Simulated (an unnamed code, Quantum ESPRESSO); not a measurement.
# STM maps of BP(110), 5 layers, part 3 of 5

What would a tunnelling microscope show on BP(110), 5 layers at either bias?

Quantum ESPRESSO 7.5; plane-wave DFT, PBE, GBRV ultrasoft pseudopotentials; geometry and cross-check by the unnamed code with PAW datasets.

So far. Step 2 (Geometry from the unnamed code): The relaxation lowers the energy by 155 meV an atom. Held were the atoms numbered 5 and 6; the forces quoted are those on the free ones. Step 4 (Electrostatic potential): The vacuum is flat to 0.1 meV/Å, so its level is well defined. Inside the slab the curve depends on the local part of the pseudopotentials; only the vacuum level has a meaning of its own.

## Step 5: Denser mesh at fixed density

An energy window needs more k-points and empty bands than the ground state, and tightly converged tails in the vacuum.

Contents of nscf.in:

```
&control
  prefix = 'nscf'
  outdir = './out'
  pseudo_dir = './pseudo'
  calculation = 'nscf'
/
&system
  ibrav = 0
  nat = 10
  ntyp = 2
  ecutwfc = 40
  ecutrho = 200
  occupations = 'smearing'
  smearing = 'gaussian'
  degauss = 0.01
  nbnd = 32
/
&electrons
  conv_thr = 1e-09
  mixing_beta = 0.4
  electron_maxstep = 120
  mixing_mode = 'local-TF'
  diago_full_acc = .true.
/
ATOMIC_SPECIES
  B   10.8100  b_pbe_v1.4.uspp.F.UPF
  P   30.9738  p_pbe_v1.5.uspp.F.UPF
CELL_PARAMETERS angstrom
  4.55000000000000 0.00000000000000 0.00000000000000
  0.00000000000000 3.21733585440000 0.00000000000000
  0.00000000000000 0.00000000000000 22.43467170880000
ATOMIC_POSITIONS crystal
  B   0.056176609472 -0.000000000000 0.372073956322
  P   0.262756567211 0.500000000000 0.350299693112
  B   0.498512797503 0.500000000000 0.427679555851
  P   0.742513804231 0.000000000000 0.427923903938
  B   0.000000000000 0.000000000000 0.500000000000
  P   0.250000000000 0.500000000000 0.500000000000
  B   0.498512797503 0.500000000000 0.572320444149
  P   0.742513804231 0.000000000000 0.572076096062
  B   0.056176609472 -0.000000000000 0.627926043678
  P   0.262756567211 0.500000000000 0.649700306888
K_POINTS automatic
  8 12 1 0 0 0
```

Launch:

```bash
cp -r out/scf.save out/nscf.save
cp out/scf.xml out/nscf.xml
OMP_NUM_THREADS=1 mpirun -n 2 pw.x -nk 1 -in nscf.in > nscf.out
```

Output:

```text
[banner, memory and clock lines left out]
Program PWSCF v.7.5 starts
[citation notice left out]

[...]
Message from routine setup:
[...]
bravais-lattice index     =            0
     lattice parameter (alat)  =       8.5983  a.u.
     unit-cell volume          =    2216.2774 (a.u.)^3
     number of atoms/cell      =           10
     number of atomic types    =            2
     number of electrons       =        40.00
     number of Kohn-Sham states=           32
     kinetic-energy cutoff     =      40.0000  Ry
     charge density cutoff     =     200.0000  Ry
     Exchange-correlation=  SLA  PW   PBX  PBC
                           (   1   4   3   4   0   0   0)

[...]
PseudoPot. # 1 for B  read from file:
     ./pseudo/b_pbe_v1.4.uspp.F.UPF
     Pseudo is Ultrasoft + core correction, Zval =  3.0
     Generated by new atomic code, or converted to UPF format
     Using radial grid of  781 points,  4 beta functions with:
                l(1) =   0
                l(2) =   0
                l(3) =   1
                l(4) =   1
     Q(r) pseudized with  8 coefficients,  rinner =    1.100   1.100   1.100

     PseudoPot. # 2 for P  read from file:
     ./pseudo/p_pbe_v1.5.uspp.F.UPF
     Pseudo is Ultrasoft + core correction, Zval =  5.0
     Generated by new atomic code, or converted to UPF format
     Using radial grid of  903 points,  6 beta functions with:
                l(1) =   0
                l(2) =   0
                l(3) =   1
                l(4) =   1
                l(5) =   2
                l(6) =   2
     Q(r) pseudized with  8 coefficients,  rinner =    1.300   1.300   1.300
                                                       1.300   1.300

     atomic species   valence    mass     pseudopotential
     B                 3.00    10.81000     B ( 1.00)
     P                 5.00    30.97380     P ( 1.00)

      4 Sym. Ops. (no inversion) found

[...]
number of k points=    35  Gaussian smearing, width (Ry)=  0.0100
[...]
Dense  grid:   105983 G-vectors     FFT dimensions: (  40,  27, 192)

     Smooth grid:    75753 G-vectors     FFT dimensions: (  36,  25, 180)

     The potential is recalculated from file :
     ./out/nscf.save/charge-density

     negative rho (up, down):  2.701E-04 0.000E+00
     Starting wfcs are   40 randomized atomic wfcs

     Band Structure Calculation
     Davidson diagonalization with overlap
     c_bands:  1 eigenvalues not converged
     c_bands:  2 eigenvalues not converged
     c_bands:  1 eigenvalues not converged
     c_bands:  2 eigenvalues not converged
     c_bands:  1 eigenvalues not converged
     c_bands:  1 eigenvalues not converged
     c_bands:  1 eigenvalues not converged
     c_bands:  3 eigenvalues not converged
     c_bands:  1 eigenvalues not converged
     c_bands:  1 eigenvalues not converged
     c_bands:  1 eigenvalues not converged
     c_bands:  1 eigenvalues not converged
     c_bands:  1 eigenvalues not converged
     c_bands:  1 eigenvalues not converged
     c_bands:  1 eigenvalues not converged
     c_bands:  1 eigenvalues not converged
     c_bands:  2 eigenvalues not converged
     c_bands:  1 eigenvalues not converged
     c_bands:  1 eigenvalues not converged
     c_bands:  1 eigenvalues not converged
     c_bands:  1 eigenvalues not converged
     c_bands:  1 eigenvalues not converged
     c_bands:  1 eigenvalues not converged
     c_bands:  1 eigenvalues not converged
     c_bands:  2 eigenvalues not converged

     ethr =  2.50E-12,  avg # of iterations =118.3

     End of band structure calculation

          k = 0.0000 0.0000 0.0000 (  9433 PWs)   bands (ev):

   -15.2436 -14.0378 -12.2862 -10.9733 -10.6971  -8.5275  -7.5131  -6.0412
    -5.8390  -4.9790  -4.1333  -3.9648  -3.3439  -3.3426  -2.8506  -2.0741
    -1.0675  -1.0382  -0.5402  -0.4884   1.3035   1.7537   2.2231   2.7146
     2.8837   3.6672   3.7155   4.0735   4.4366   4.7188   4.9578   5.0179

          k = 0.0000 0.1179 0.0000 (  9483 PWs)   bands (ev):

   -15.1612 -13.9574 -12.2077 -10.9063 -10.6554  -8.4857  -7.4944  -6.0116
    -5.7714  -4.9372  -4.6020  -3.9139  -3.7829  -3.2958  -2.8586  -2.5062
    -1.5093  -1.0481  -1.0323  -0.6484   1.3876   2.2649   2.3640   2.9946
     3.1698   3.6520   3.6982   4.1946   4.4235   4.9003   5.1535   5.4903

[...]
the Fermi energy is    -0.2159 ev
     (compare with:    -0.1980 eV, computed in scf)

[...]
```

Hardware: 2 MPI ranks of Arm Neoverse V2, shared host.

Read from the output:

| Property | Result |
| --- | --- |
| Fermi energy | -0.2159 eV |

## Step 6: States from -2 to 0 eV

plot_num = 10 sums |ψ|² between emin and emax. In the Tersoff-Hamann picture the current is taken as proportional to this sum, best at low bias; filled states show at negative sample bias.

Contents of ildos0.in:

```
&inputpp
  prefix = 'nscf'
  outdir = './out'
  filplot = 'ildos0.dat'
  plot_num = 10
  emin = -2.2159
  emax = -0.2159
/
```

Launch:

```bash
OMP_NUM_THREADS=1 mpirun -n 2 pp.x -in ildos0.in > ildos0.out
```

Output:

```text
[banner, memory and clock lines left out]
Program POST-PROC v.7.5 starts

          URL

     ./out/nscf.save/

     IMPORTANT: XC functional enforced from input :
     Exchange-correlation= PBE
                           (   1   4   3   4   0   0   0)
     Any further DFT definition will be discarded
     Please, verify this is what you really want

     negative rho (up, down):  2.701E-04 0.000E+00

     Calling punch_plot, plot_num =  10
     Writing data to file  ildos0.dat
     Message from routine chdens:
     namelist plot not found or invalid, exiting
```

Read from the output:

* corrugation, -2 to 0 eV, current set at 2.5 Å: 1.299 Å
* corrugation, -2 to 0 eV, current set at 3.5 Å: 0.8177 Å
* decay constant κ of the states from -2 to 0 eV (the density falls as exp(−2κz)): 1.377 Å⁻¹

Window -2 to 0 eV. Planar mean of the window's density against height over the top atom:

| height over the top atom (Å) | planar mean of the window's density (e/Å³) |
| --- | --- |
| 1.50 | 0.0109 |
| 1.70 | 0.00652 |
| 1.90 | 0.00385 |
| 2.10 | 0.00225 |
| 2.30 | 0.00131 |
| 2.50 | 7.6e-4 |
| 2.70 | 4.4e-4 |
| 2.90 | 2.6e-4 |
| 3.10 | 1.5e-4 |
| 3.30 | 8.5e-5 |
| 3.50 | 4.9e-5 |
| 3.70 | 2.8e-5 |
| 3.90 | 1.6e-5 |
| 4.10 | 9.2e-6 |
| 4.30 | 5.3e-6 |
| 4.50 | 3.1e-6 |
| 4.70 | 1.8e-6 |
| 4.90 | 1.1e-6 |

Density over a1 and a2. Window -2 to 0 eV about the Fermi level; constant height, 2.5 Å over the top atom.

Values in units of 1e-3 e/Å³, 12 rows by 16 columns, each cell a mean:
```
0.2 0.3 0.5 0.6 0.7 0.8 0.8 0.7 0.6 0.5 0.3 0.2 0.2 0.1 0.1 0.2
0.3 0.4 0.6 0.8 0.9 1.0 1.0 0.9 0.7 0.5 0.4 0.3 0.2 0.2 0.2 0.2
0.4 0.6 0.8 1.1 1.3 1.4 1.3 1.1 0.9 0.7 0.5 0.3 0.2 0.2 0.2 0.3
0.5 0.8 1.1 1.4 1.7 1.8 1.7 1.4 1.1 0.8 0.5 0.4 0.2 0.2 0.2 0.3
0.6 0.9 1.3 1.8 2.1 2.2 2.0 1.7 1.3 0.9 0.6 0.4 0.3 0.2 0.3 0.4
0.6 1.0 1.5 1.9 2.3 2.4 2.2 1.9 1.4 1.0 0.6 0.4 0.3 0.2 0.3 0.4
0.6 1.0 1.4 1.9 2.2 2.3 2.1 1.8 1.4 1.0 0.6 0.4 0.3 0.2 0.3 0.4
0.6 0.9 1.3 1.6 1.9 2.0 1.9 1.6 1.2 0.9 0.6 0.4 0.3 0.2 0.2 0.3
0.5 0.7 1.0 1.3 1.5 1.6 1.5 1.3 1.0 0.7 0.5 0.3 0.2 0.2 0.2 0.3
0.4 0.5 0.7 0.9 1.1 1.2 1.1 1.0 0.8 0.6 0.4 0.3 0.2 0.2 0.2 0.2
0.3 0.4 0.5 0.7 0.8 0.9 0.9 0.8 0.6 0.5 0.3 0.2 0.2 0.1 0.2 0.2
0.2 0.3 0.4 0.6 0.7 0.7 0.7 0.7 0.6 0.4 0.3 0.2 0.2 0.1 0.1 0.2
```
Columns: a1 from 0 to 0.975; rows upwards: a2 from 0 to 0.963.

Tip height over the top atom over a1 and a2. Window -2 to 0 eV about the Fermi level; constant current, set by the mean density at 2.5 Å.

Values in Å, 12 rows by 16 columns, each cell a mean:
```
1.91 2.10 2.27 2.39 2.48 2.51 2.50 2.46 2.38 2.26 2.09 1.89 1.69 1.60 1.62 1.72
2.06 2.25 2.40 2.51 2.58 2.60 2.59 2.55 2.46 2.34 2.17 1.97 1.76 1.65 1.69 1.84
2.21 2.39 2.53 2.62 2.68 2.71 2.69 2.64 2.56 2.44 2.27 2.07 1.85 1.72 1.79 1.98
2.32 2.49 2.63 2.71 2.77 2.79 2.77 2.72 2.63 2.52 2.35 2.15 1.93 1.80 1.88 2.09
2.39 2.56 2.69 2.77 2.83 2.84 2.82 2.77 2.69 2.57 2.40 2.21 1.99 1.85 1.95 2.17
2.42 2.59 2.72 2.80 2.85 2.86 2.84 2.79 2.71 2.59 2.43 2.24 2.01 1.88 1.98 2.20
2.41 2.58 2.71 2.79 2.84 2.86 2.84 2.79 2.70 2.59 2.42 2.23 2.00 1.87 1.97 2.19
2.37 2.53 2.67 2.75 2.81 2.82 2.80 2.75 2.67 2.55 2.38 2.19 1.96 1.83 1.92 2.14
2.27 2.45 2.59 2.68 2.73 2.75 2.74 2.69 2.60 2.48 2.31 2.12 1.89 1.76 1.84 2.04
2.14 2.33 2.48 2.57 2.64 2.66 2.65 2.60 2.51 2.39 2.22 2.03 1.81 1.69 1.74 1.92
1.99 2.18 2.34 2.45 2.53 2.56 2.55 2.50 2.42 2.30 2.13 1.93 1.73 1.62 1.65 1.78
1.87 2.06 2.24 2.36 2.45 2.48 2.48 2.44 2.36 2.24 2.07 1.87 1.68 1.59 1.60 1.70
```
Columns: a1 from 0 to 0.975; rows upwards: a2 from 0 to 0.963.

Density over a1 and a2. Window -2 to 0 eV about the Fermi level; constant height, 3.5 Å over the top atom.

Values in units of 1e-4 e/Å³, 12 rows by 16 columns, each cell a mean:
```
0.2 0.3 0.4 0.5 0.6 0.6 0.6 0.6 0.5 0.4 0.3 0.2 0.2 0.2 0.2 0.2
0.3 0.4 0.5 0.5 0.6 0.7 0.6 0.6 0.5 0.4 0.3 0.3 0.2 0.2 0.2 0.2
0.3 0.4 0.5 0.7 0.7 0.8 0.8 0.7 0.6 0.5 0.4 0.3 0.2 0.2 0.2 0.2
0.4 0.5 0.6 0.8 0.9 0.9 0.9 0.8 0.7 0.5 0.4 0.3 0.2 0.2 0.2 0.3
0.4 0.5 0.7 0.9 1.0 1.0 1.0 0.9 0.7 0.6 0.4 0.3 0.2 0.2 0.2 0.3
0.4 0.6 0.8 0.9 1.0 1.1 1.0 0.9 0.8 0.6 0.5 0.4 0.3 0.2 0.2 0.3
0.4 0.6 0.7 0.9 1.0 1.1 1.0 0.9 0.8 0.6 0.5 0.3 0.3 0.2 0.2 0.3
0.4 0.5 0.7 0.8 0.9 1.0 1.0 0.8 0.7 0.6 0.4 0.3 0.2 0.2 0.2 0.3
0.4 0.4 0.6 0.7 0.8 0.9 0.8 0.7 0.7 0.5 0.4 0.3 0.2 0.2 0.2 0.3
0.3 0.4 0.5 0.6 0.7 0.7 0.7 0.7 0.6 0.4 0.4 0.3 0.2 0.2 0.2 0.2
0.2 0.3 0.4 0.5 0.6 0.6 0.6 0.6 0.5 0.4 0.3 0.3 0.2 0.2 0.2 0.2
0.2 0.3 0.4 0.5 0.5 0.6 0.6 0.5 0.5 0.4 0.3 0.2 0.2 0.2 0.2 0.2
```
Columns: a1 from 0 to 0.975; rows upwards: a2 from 0 to 0.963.

Tip height over the top atom over a1 and a2. Window -2 to 0 eV about the Fermi level; constant current, set by the mean density at 3.5 Å.

Values in Å, 12 rows by 16 columns, each cell a mean:
```
3.20 3.32 3.42 3.51 3.55 3.58 3.56 3.54 3.48 3.41 3.31 3.21 3.08 3.02 3.00 3.07
3.26 3.37 3.46 3.54 3.60 3.62 3.61 3.58 3.52 3.45 3.34 3.24 3.12 3.04 3.05 3.13
3.33 3.43 3.53 3.59 3.65 3.67 3.66 3.63 3.57 3.48 3.38 3.27 3.17 3.09 3.11 3.20
3.39 3.49 3.58 3.64 3.69 3.71 3.70 3.67 3.61 3.54 3.43 3.31 3.21 3.14 3.17 3.26
3.42 3.53 3.61 3.68 3.73 3.76 3.74 3.71 3.65 3.57 3.45 3.33 3.23 3.18 3.19 3.30
3.44 3.54 3.63 3.70 3.74 3.76 3.75 3.73 3.66 3.58 3.47 3.36 3.24 3.18 3.22 3.32
3.44 3.54 3.63 3.69 3.74 3.76 3.74 3.72 3.65 3.57 3.47 3.35 3.25 3.18 3.21 3.31
3.41 3.51 3.60 3.67 3.72 3.74 3.73 3.70 3.63 3.56 3.45 3.33 3.22 3.16 3.19 3.29
3.36 3.46 3.55 3.62 3.67 3.70 3.68 3.66 3.59 3.51 3.41 3.29 3.18 3.13 3.14 3.23
3.30 3.40 3.50 3.57 3.62 3.65 3.64 3.61 3.55 3.46 3.36 3.25 3.15 3.06 3.08 3.17
3.22 3.34 3.44 3.53 3.58 3.60 3.58 3.56 3.49 3.43 3.32 3.23 3.10 3.02 3.03 3.10
3.21 3.32 3.42 3.49 3.53 3.55 3.55 3.53 3.48 3.41 3.32 3.20 3.07 3.01 3.01 3.09
```
Columns: a1 from 0 to 0.975; rows upwards: a2 from 0 to 0.963.

Density of the states in the window in the ca plane at fractional y = 0.000, with atoms of B and P within 0.2 Å of it.

Ten steps, logarithmic in the rise over the least value, from '0' (0.00 Å⁻³) to '9' (0.12 Å⁻³), each cell a mean:
```
00000000000000000113467999888888888889986432
00000000000000000112357899888888888899975321
00000000000000000112346898988766787989864321
00000000000000001122345687877655676878754322
00000000000000001233433466776533567776433433
00000000000000011234443245665422356664224443
00000000000000012344432234544211234543223444
00000000000000012344423454322222222345432444
00000000000000012333347875322444422357874333
00000000000000011233479986334677643368997433
00000000000000001123579975445788764457998532
00000000000000000123568976667888876667986532
```
Columns run along c (16.0 Å, from fractional 0.00 to 0.72 of the cell), rows up along a (4.5 Å). Atoms in or near the plane, at fractional coordinates: B at (0.37, 0.06), P at (0.43, 0.74), B at (0.50, 0.00), P at (0.57, 0.74), B at (0.63, 0.06).

Shared out to the nearest atoms, the density of the states in the window has 63 % on P; its largest share on one atom is 22 % (P10), and it takes 7 of the 10 atoms to pass 80 %.

[end of part 3 of 5]

[Logs are printed without paths, hosts, clocks, repeated set-up lines and the standing remarks that a program may print on its own settings, such as how far it seeks lower states.]

[Hosts, paths, dates, database ids (printed as entryN), source tags and the programs' standing remarks are cut or masked in the printed files.]

[Maps of the electrostatic potential energy from the unnamed code leave out the sawtooth potential of an applied field or a dipole correction, so their vacuum need not be flat; planar profiles and work functions include it.]
